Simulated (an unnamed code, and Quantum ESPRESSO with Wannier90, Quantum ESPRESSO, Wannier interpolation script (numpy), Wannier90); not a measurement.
**free-standing square Ni monolayer, spacing 2.976 A: Hall conductivities by two programs**

Aim: run one cell of free-standing square Ni monolayer, spacing 2.976 A through two programs and see how far the Hall conductivities agree.

Method: PBE, plane waves, spinors with spin–orbit coupling; Wannier interpolation, in the unnamed code, and Quantum ESPRESSO with Wannier90.

### Step 1. Set-up

The cell holds 1 atom: 1 Ni. Its edges and angles: a = 2.976 Å, b = 2.976 Å, c = 14.000 Å, α = 90.0°, β = 90.0°, γ = 90.0°. model lattice. Vacuum lies along c.

 

### Step 2. The state with spin–orbit coupling, the unnamed code

Without spin–orbit coupling the anomalous Hall conductivity of a collinear magnet vanishes, so the run uses two-component states. It also sets the energy scale for the windows of the Wannier step. With the coupling on, the direction of the moments lowers the symmetry and decides which components may be finite. A path through the zone is solved too, as a test for the model.

Starting order: parallel moments, majority spin along (0.00, 0.00, 1.00).

Input file input.yaml:

```yaml
crystal:
  lattice:
    - [2.976, 0.0, 0.0]
    - [0.0, 2.976, 0.0]
    - [0.0, 0.0, 14.0]
  atoms:
    - { symbol: Ni, position: [0.0, 0.0, 0.5], spin: 1.0, spin_axis: [0.0, 0.0, 1.0] }
kpoints:
  mp_grid: { grid: [7, 7, 1] }
  band_path:
    path: [[0.0, 0.0, 0.0], [0.0, 0.5, 0.0], [0.5, 0.5, 0.0], [0.0, 0.0, 0.0]]
    npoints: 15
scf:
  occupations: { method: fermi_dirac, width: 0.05 }
  n_extra_bands: 10
  max_iter: 120
hamiltonian:
  xc: pbe
  pseudopotentials: { kind: nc_fr }
magnetization:
  noncollinear: true
  spin_orbit: true
basis:
  ecutwfc: 1070.0
output:
  write_bands: true
  eigenvalues: true
checkpoint:
  write: ck
```

Launch:

```sh
> dft run input.yaml --threads 2 --pin off --max-ram 6144MiB --backend cpu --events-out ev --progress --plain --runs-dir out
```

Numbers of over 12 decimals in the logs are rounded to 6 here.

What it wrote:

```text
Warning: basis.ecutwfc = 1070 eV is below the records' recommended 1333.357926 eV, and the density's cutoff is lower with it unless basis.ecutrho_ratio is high enough to keep the records' density cutoff: compare with a run at a higher cutoff
scf.n_extra_bands = 10 over 18 filled bands (N_el = 18.0): the run solves 28 bands
Engine: dft, aarch64-unknown-linux-gnu
Pseudopotentials: kind: nc_fr
[...]
k-point 0: bands = [... 14 lower, -3.7543, -3.6322, -3.2435, -2.5781, -2.5648, -2.4929, -0.8029, -0.8002, ... 6 higher]
  k-point 1: bands = [... 14 lower, -3.6877, -3.6837, -3.2002, -2.7192, -2.6292, -2.5180, -0.3859, -0.3459, ... 6 higher]
  k-point 2: bands = [... 14 lower, -3.6351, -3.3599, -3.0979, -2.9891, -2.7686, -2.5029, 0.7414, 0.8053, ... 6 higher]
  k-point 9: bands = [... 14 lower, -2.9996, -2.9404, -2.9130, -2.5179, 0.6284, 0.7301, 2.4676, 2.5193, ... 6 higher]
[key lines of the parts left out:]
SCF converged after 16 iterations
Magnetization: |M| = 0.9672 μB,  M = (+0.0000, -0.0000, +0.9672) μB
Free energy (F): -4562.273323 eV
Fermi energy:    -2.686961 eV
```

The job ended after 48 s (2 threads of Arm Neoverse V2, shared host; peak memory 0.95 GiB).

Numbers from this step:

```
Fermi energy  : -2.687 eV
magnetization : 0.9672 μB
```

The run ends ferromagnetic, in the typed pattern.

The cutoff lies under the one recommended for these potentials, to save time; total energies need not be converged at it.

### Step 3. The Wannier set

Hall sums need up to millions of k-points, far too many to solve directly. Wannier functions carry the Hamiltonian from a coarse mesh to any point. States in the frozen window are kept exactly on the mesh, and the wide outer window gives the s and p orbitals states to project on.

Trial orbitals: Ni 4s, Ni 4p and Ni 3d (18 spinor functions). The windows are counted from the Fermi energy of the run before: outer to 38.0 eV above it, frozen to 3.0 eV.

input.yaml, the sections that differ from step 2:

```yaml
kpoints:
  mp_grid: { grid: [7, 7, 1] }
checkpoint:
  read: ck
  post_process_only: true
output:
  wannier:
    kmesh: [5, 5, 1]
    projections:
      - { species: Ni, l: s, shell: 4 }
      - { species: Ni, l: p, shell: 4 }
      - { species: Ni, l: d, shell: 3 }
    seedname: w
    disentanglement:
      window: [-6.1, 35.31]
      frozen_window: [-6.1, 0.31]
      conv_tol: 1.0e-07
      mix: 1.0
    minimise: true
    conv_tol: 1.0e-05
    max_iter: 1500
    write_tb: true
    ahc: { kmesh: [15, 15, 1], sigma_tolerance_s_per_cm: 50.0 }
# crystal, scf, hamiltonian, magnetization, basis: as in step 2
```

What it wrote:

```text
[...]
Ni: the file doesn't list 4p, so it is added from the neutral free atom
[...]
Crystal: 1 atoms, lattice volume = 123.992 Å³
Basis set: ecut = 1070 eV, 9787 PW (Γ)
Bands: 28, of which v1, the nominal top of the filled ones, is band 18 counted from 1 (17 counted from 0)
Symmetry: 8 space group operations + 8 with time reversal
[...]
k-points: 10 of 49 (time reversal used)
[...]
Wannier search: line search 1 of at most 1500: gauge-dependent spread (as the search counts it) 8.4584168 Å², largest recent change 2.5e0 Å² and fall left 2.6e-2 Å² against conv_tol 1.0e-5 Å², 0 stops escaped
WARN: <dir> by an estimate from the overlaps, the levels of the selected subspace lie 0.025 eV from the frozen bands on average, midway between mesh points. Up to 0.02 eV counts as a good interpolation. More projections, another frozen window or a finer output.wannier.kmesh can bring them closer
[key lines of the parts left out:]
Magnetization: |M| = 0.9672 μB,  M = (+0.0000, -0.0000, +0.9672) μB
Free energy (F): -4562.273323 eV
Fermi energy:    -2.686961 eV
```

Run time: 5.8 min. Hardware: 2 threads; peak memory 2.3 GiB.

Read from the output:

- gauge-invariant spread: 13.43 Å²
- total spread: 17.24 Å²
- line searches of the spread: 51
- subspace iterations: 39
- mean miss of frozen states between mesh points: 0.02494 eV

The run warns that some states missed the solver's threshold; the test on the path below shows whether that reached the model.

### Step 4. Sums over the zone

Now the model is summed over the zone. Several meshes show the convergence; the finer ones use the symmetry of the state to skip equivalent points.

A script picks the subspace from the projections, lowers the spread by a short descent, and takes spin and orbital operators from the orthonormalised projections. Pairs of states closer than 0.02 eV are damped in the spin and orbital sums (the key broadening serves the optics alone). Meshes are rounded to multiples of the Wannier mesh, and the results are averaged over the point group, which imposes its zeros and equalities. The tops of the windows are set anew from the energies on the Wannier mesh. The cell holds 14.0 Å along the normal, vacuum included. Logs give S/cm of that cell; tables and results give the sheet's conductance, and components with a current or field along the normal have no meaning. The axis is that of the majority spin, which the programs print as a positive magnetization.

Input file berry.in:

```
seed = w
model = projections
fermi_energy = -2.68696
temperature = 300
threads = 2
electrons = 10
moments = 0.000 -0.000 0.953
meshes = 55 55 1  115 115 1  175 175 1
reduce_mesh = true
outer_window = -6.1 35.07
frozen_window = -6.1 0.31
subspace_iterations = 15
spread_steps = 150
start = atomic
broadening = 0.05
plane = -0.5 -0.5 -0.0  1 0 0  0 1 0
plane_points = 61
node_window = 0.2
node_mesh = 14
tight_binding_limit = true
bands_file = bands.tsv
path = 0 0 0  0 0.5 0  0.5 0.5 0  0 0 0
check_window = 1.5
```

Launch:

```sh
> python berry.py berry.in
```

What it wrote:

```text
Wannier interpolation of Berry-phase quantities

 bands 148, functions 18, k-points 25 (5 5 1), neighbours 6
 states in the outer window: 114 to 139; frozen: 12 to 14
 subspace: Omega_I = 13.3211 A^2 after 15 iterations; least singular value of the projections 2.15e-01; spread descent 26 steps; share on the trial orbitals 0.9628
 total spread 21.6751 A^2
   n      centre (A)                     spread (A^2)
   1    0.0000    0.0000    7.0000     1.9632
   2    0.0000    0.0000    7.0000     1.9780
   3    0.0000    0.0000    7.0000     2.8343
   4    0.0000    0.0000    7.0000     2.8688
   5    0.0000    0.0000    7.0000     1.8059
   6    0.0000    0.0000    7.0000     1.8357
[...]
sums are averaged over 16 operations of the point group (8 with time reversal)
 Fermi level of the model for 10 electrons at 300 K: -2.6940 eV (-7 meV from the typed one)

 bands on the path within 1.5 eV of the Fermi level: miss against the run's own, r.m.s. 15.4 meV, largest 203 meV (782 levels)
 model ready after 3 s

 anomalous Hall conductivity at the Fermi level (S/cm)
   mesh            T = 0: yz          zx          xy    |  T: yz          zx          xy       seconds   points summed
   55   55    1          0.0         0.0       308.8  |         0.0         0.0       338.4       0.8      3025
  115  115    1          0.0         0.0       310.8  |         0.0         0.0       337.7       0.5      1950
  175  175    1          0.0         0.0       315.6  |         0.0         0.0       337.4       1.1      4275
 mesh 55 55 1: spin Hall z:xy x:yz y:zx     112.6       0.8       2.3; orbital     114.8     -63.0    -175.2; Nernst   0.000   0.000   0.677
 mesh 115 115 1: spin Hall z:xy x:yz y:zx     113.3       0.8       2.3; orbital     114.1     -63.0    -173.7; Nernst   0.000   0.000   0.653
 mesh 175 175 1: spin Hall z:xy x:yz y:zx     113.1       0.8       2.3; orbital     114.2     -63.0    -174.0; Nernst   0.000   0.000   0.637
 without the off-diagonal position elements, mesh 115 115 1, at T:         0.0         0.0       333.9
 largest part removed by the averaging on the shifted mesh 55 55 1 (noise of model and mesh): ahc 0, shc 0, ohc 1

 at the Fermi level, T = 300 K: states below 10.000, density of states 4.530 /eV a cell
 anomalous Nernst conductivity yz zx xy (A/(m K)):     0.000     0.000     0.637
 plasma energies xx yy zz (eV):    2.888    2.888    0.000
 spin moment of the model (muB):    0.000    0.000    1.017
 orbital moment about the atoms (muB):   0.0000   0.0000   0.2443
 spin Hall conductivity ((hbar/e) S/cm); rows current, columns field
   x         0.0        0.0        0.0
             0.0        0.0        0.8
             0.0       -2.3        0.0
   y         0.0        0.0       -0.8
             0.0        0.0        0.0
             2.3        0.0        0.0
   z         0.0      113.1        0.0
          -113.1        0.0        0.0
             0.0        0.0        0.0
 orbital (atom-centred) Hall conductivity ((hbar/e) S/cm); rows current, columns field
   x         0.0        0.0        0.0
             0.0        0.0      -63.0
             0.0      174.0        0.0
   y         0.0        0.0       63.0
             0.0        0.0        0.0
          -174.0        0.0        0.0
   z         0.0      114.2        0.0
          -114.2        0.0        0.0
             0.0        0.0        0.0
[...]
curvature map on 61 x 61 points: largest |Omega| x y z (A^2)        0.0        0.0       47.8

 touching points of neighbouring bands within 0.2 eV: 23 found (0 s; the search isn't exhaustive)
    k (fractional)              lower band  E-EF (eV)  Chern number
   0.2985  -0.4889   0.0000        9      -0.135 line or unresolved
  -0.4889   0.2985   0.0000        9      -0.135 line or unresolved
  -0.2734   0.2335   0.0000       11      -0.049 line or unresolved
   0.2335  -0.2734   0.0000       11      -0.049 line or unresolved
   0.2997  -0.2070   0.0000       11      -0.014 line or unresolved
  -0.2070   0.2997   0.0000       11      -0.014 line or unresolved
  -0.1191  -0.3597   0.0000       11       0.121 line or unresolved
  -0.3597  -0.1191   0.0000       11       0.121 line or unresolved
  -0.3341  -0.3471   0.0000        9      -0.177 line or unresolved
   0.2616   0.2445   0.0000       11      -0.057 line or unresolved
   0.2445   0.2616   0.0000       11      -0.057 line or unresolved
   0.1526  -0.3405   0.0000       11       0.073 line or unresolved
  -0.3405   0.1526   0.0000       11       0.073 line or unresolved
  -0.2583  -0.2476   0.0000       11      -0.058 line or unresolved
  -0.2476  -0.2583   0.0000       11      -0.058 line or unresolved
  -0.2987  -0.4830   0.0000        9      -0.136 line or unresolved
  -0.4830  -0.2987   0.0000        9      -0.136 line or unresolved
   0.0925   0.3723   0.0000       11       0.153 line or unresolved
   0.3723   0.0925   0.0000       11       0.153 line or unresolved
  -0.3264   0.3582   0.0000        9      -0.174 line or unresolved
   0.3582  -0.3264   0.0000        9      -0.174 line or unresolved
  -0.1208   0.3589   0.0000       11       0.119 line or unresolved
   0.3589  -0.1208   0.0000       11       0.119 line or unresolved

 done after 7 s
```

Elapsed: 7.5 s, on 2 threads; peak memory 0.29 GiB.

The model follows the run's bands within 1.5 eV of the Fermi energy to 15 meV r.m.s. and 203 meV at worst, inside the 50 and 400 meV that were set as limits.

On the meshes from coarse to fine the Hall conductance at 300 K reads 1.223, 1.220 and 1.219 e²/h. The last step changes it by under 1 %, so at the Fermi energy the sum has settled for this model.

On the meshes from coarse to fine the spin Hall component z:xy at 300 K reads 0.407, 0.409 and 0.409 (hbar/e) e²/h. The last step changes it by under 1 %, so at the Fermi energy the sum has settled for this model.

T = 300 K, mesh [175, 175, 1]. Anomalous Hall conductivity, xy against shift of the Fermi energy, zero at the neutral filling:

```csv
shift of the Fermi energy (eV),"anomalous Hall conductivity, xy (e²/h)"
-1.50,1.53
-1.40,0.027
-1.35,-0.957
-1.25,-1.72
-1.20,-1.93
-1.10,-1.61
-1.00,-0.371
-0.95,-0.348
-0.85,-0.471
-0.75,-1.43
-0.70,-1.87
-0.60,-1.86
-0.55,-1.32
-0.45,-0.043
-0.35,0.531
-0.30,0.216
-0.20,1.22
-0.10,1.77
-0.05,1.46
0.00,1.22
0.05,1.14
0.10,1.09
0.20,0.659
0.30,0.265
0.35,0.204
0.45,0.147
0.55,0.115
0.60,0.103
0.70,0.084
0.75,0.076
0.85,0.064
0.95,0.054
1.00,0.05
1.10,0.044
1.20,0.038
1.25,0.036
1.35,0.032
1.40,0.03
1.50,0.027
```

T = 300 K, mesh [175, 175, 1]. Table of spin Hall conductivity, z:xy by shift of the Fermi energy, zero at the neutral filling:

shift of the Fermi energy (eV), spin Hall conductivity, z:xy ((hbar/e) e²/h) and a bar from the least value:
```
    -1.50     -0.885 
    -1.35     -0.082 ################
    -1.20      0.612 ##############################
    -1.05      0.177 #####################
    -0.95     -0.186 ##############
    -0.80     -0.420 #########
    -0.65     -0.862 
    -0.50     -0.245 #############
    -0.35     -0.019 #################
    -0.20      0.485 ###########################
    -0.05      0.480 ###########################
     0.00      0.409 ##########################
     0.05      0.382 #########################
     0.20      0.072 ###################
     0.35      0.107 ####################
     0.50      0.086 ###################
     0.65      0.068 ###################
     0.80      0.055 ###################
     0.95      0.046 ###################
     1.05      0.041 ###################
     1.20      0.035 ##################
     1.35      0.031 ##################
     1.50      0.027 ##################
```

### Step 5. Self-consistent run, Quantum ESPRESSO

The second program starts from the same cell and the same pattern of moments (typed as fractions of the valence charge, somewhat larger).

Starting order: parallel moments, majority spin along (0.00, 0.00, 1.00).

Input file scf.in:

```
&control
  calculation = 'scf', prefix = 'w', outdir = './tmp', pseudo_dir = './pseudo'
/
&system
  ibrav = 0, nat = 1, ntyp = 1
  ecutwfc = 83
  occupations = 'smearing', smearing = 'fd', degauss = 0.003675
  nbnd = 29
  noncolin = .true., lspinorb = .true.
  starting_magnetization(1) = 0.083, angle1(1) = 0.0000, angle2(1) = 0.0000
/
&electrons
  conv_thr = 1e-09, mixing_beta = 0.4, mixing_mode = 'plain', electron_maxstep = 100
/
CELL_PARAMETERS angstrom
 2.97600000 0.00000000 0.00000000
 0.00000000 2.97600000 0.00000000
 0.00000000 0.00000000 14.00000000
ATOMIC_SPECIES
 Ni 1.0 Ni.upf
ATOMIC_POSITIONS crystal
 Ni 0.00000000 0.00000000 0.50000000
K_POINTS automatic
 7 7 1 0 0 0
```

Launch:

```sh
> OMP_NUM_THREADS=1 mpirun -n 2 pw.x -nk 2 -in scf.in > scf.out
```

What it wrote:

```text
[excerpt: banner, timings and solver notes left out]
Program PWSCF v.7.5 starts
     bravais-lattice index     =            0
     lattice parameter (alat)  =       5.6238  a.u.
     unit-cell volume          =     836.7399 (a.u.)^3
     number of atoms/cell      =            1
     number of atomic types    =            1
     number of electrons       =        18.00
     number of Kohn-Sham states=           29
[...]
Called by *egterg:
     Called by h_psi:
     General routines
     Parallel routines
=------------------------------------------------------------------------------=
   JOB DONE.
=------------------------------------------------------------------------------=
=------------------------------------------------------------------------------=
   JOB DONE.
=------------------------------------------------------------------------------=
[key lines of the parts left out:]
total magnetization       =     0.00    -0.00     0.99 Bohr mag/cell
!    total energy              =    -335.32641212 Ry
the Fermi energy is    -2.6709 ev
convergence has been achieved in  19 iterations
```

Hardware: 2 MPI ranks.

Read from the output:

* Fermi energy: -2.671 eV
* magnetization: 0, 0, 0.99 μB
* absolute magnetization: 1.06 μB

The run ends ferromagnetic, in the typed pattern.

### Step 6. States on the Wannier mesh

This interface needs every point of a uniform mesh, without symmetry, and many empty states for the outer window.

Input file nscf.in:

```
&control
  calculation = 'nscf', prefix = 'w', outdir = './tmp', pseudo_dir = './pseudo', verbosity = 'low'
/
&system
  ibrav = 0, nat = 1, ntyp = 1
  ecutwfc = 83
  occupations = 'smearing', smearing = 'fd', degauss = 0.003675
  nbnd = 89
  noncolin = .true., lspinorb = .true.
  starting_magnetization(1) = 0.083, angle1(1) = 0.0000, angle2(1) = 0.0000
  nosym = .true., noinv = .true.
/
&electrons
  conv_thr = 1e-09, mixing_beta = 0.4, mixing_mode = 'plain', electron_maxstep = 100, diago_full_acc = .true.
/
CELL_PARAMETERS angstrom
 2.97600000 0.00000000 0.00000000
 0.00000000 2.97600000 0.00000000
 0.00000000 0.00000000 14.00000000
ATOMIC_SPECIES
 Ni 1.0 Ni.upf
ATOMIC_POSITIONS crystal
 Ni 0.00000000 0.00000000 0.50000000
K_POINTS crystal
25
 0.0000000000 0.0000000000 0.0000000000 0.04000000
 0.0000000000 0.2000000000 0.0000000000 0.04000000
 0.0000000000 0.4000000000 0.0000000000 0.04000000
 ... (the rest of the uniform mesh)
```

Launch:

```sh
> OMP_NUM_THREADS=1 mpirun -n 2 pw.x -nk 2 -in nscf.in > nscf.out
```

What it wrote:

```text
[excerpt: banner, timings and solver notes left out]
[banner, memory and clock lines left out]
     bravais-lattice index     =            0
     lattice parameter (alat)  =       5.6238  a.u.
     unit-cell volume          =     836.7399 (a.u.)^3
     number of atoms/cell      =            1
     number of atomic types    =            1
     number of electrons       =        18.00
     number of Kohn-Sham states=           89
     kinetic-energy cutoff     =      83.0000  Ry
     charge density cutoff     =     332.0000  Ry
[...]
16.7735  16.8464  18.1251  18.1263  18.1510  18.1702  18.2135  18.2232
    18.3618  18.3675  19.9139  19.9721  19.9725  19.9972  20.1688  20.1894
    21.2543  21.2547  21.7222  21.7711  23.2637  23.2798  23.3939  23.4184
    23.4377  23.4645  23.4745  23.4809  23.9293  23.9312  24.5232  24.5284
    24.5320
     the Fermi energy is    -2.6516 ev
     (compare with:    -2.6709 eV, computed in scf)
     XML data file, pseudopotentials, collected wavefunctions
```

### Step 7. The interface to Wannier90

Overlaps between neighbouring points give spreads and the position operator; the spin matrices serve the spin current.

Input file pw2wan.in:

```
&inputpp
  outdir = './tmp', prefix = 'w', seedname = 'w'
  write_mmn = .true., write_amn = .true., write_spn = .true., spn_formatted = .true.
/
```

Launch:

```sh
> OMP_NUM_THREADS=1 mpirun -n 2 pw2wannier90.x -in pw2wan.in > pw2wannier90.out
```

What it wrote:

```text
[excerpt: banner, timings and solver notes left out]
[banner, memory and clock lines left out]
     Reading nscf_save data
     ./tmp/w.save/
     IMPORTANT: XC functional enforced from input :
     Exchange-correlation= PBE
                           (   1   4   3   4   0   0   0)
     Any further DFT definition will be discarded
     Please, verify this is what you really want
     Reading collected, re-writing distributed wavefunctions
      Spin CASE ( non-collinear )
  Wannier mode is: standalone
  -----------------
  *** Reading nnkp
  -----------------
[...]
0.000000    0.000000    2.352151  1  1  1    1.000000
[... cut ...]
  *** Compute  A projections
  Number of local k points =       25
  AMN calculated
  ---------------
  *** Compute  M
  ---------------
  Number of local k points =       25
  MMN calculated
  ------------------
  *** Compute  Spin
  ------------------
  Number of local k points =       25
  SPIN calculated
  *** Orbital terms are not computed
  *** SHC terms are not computed
  ----------------
  *** Write bands
  ----------------
  *** Plot info is not printed
  *** Parity info is not printed
  ------------
  *** Stop pp
  ------------
     Internal routines:
     Internal routines:
```

Hardware: 2 MPI ranks.

(Continued in part 2 of 2.)

[Logs and program files are shortened in this print: banners, set-up blocks, solver, clock and traceback lines can be left out without a mark of their own.]

[Logs are printed without paths, hosts, clocks, repeated set-up lines and the standing remarks that a program may print on its own settings, such as how far it seeks lower states.]

[Hosts, paths, dates, database ids (printed as entryN), source tags and the programs' standing remarks are cut or masked in the printed files.]

[Where a cell is said to come from a database of computed structures, the database is the Materials Project.]

[Lattice constants of own cells that a recipe calls measured were typed without a cited source.]
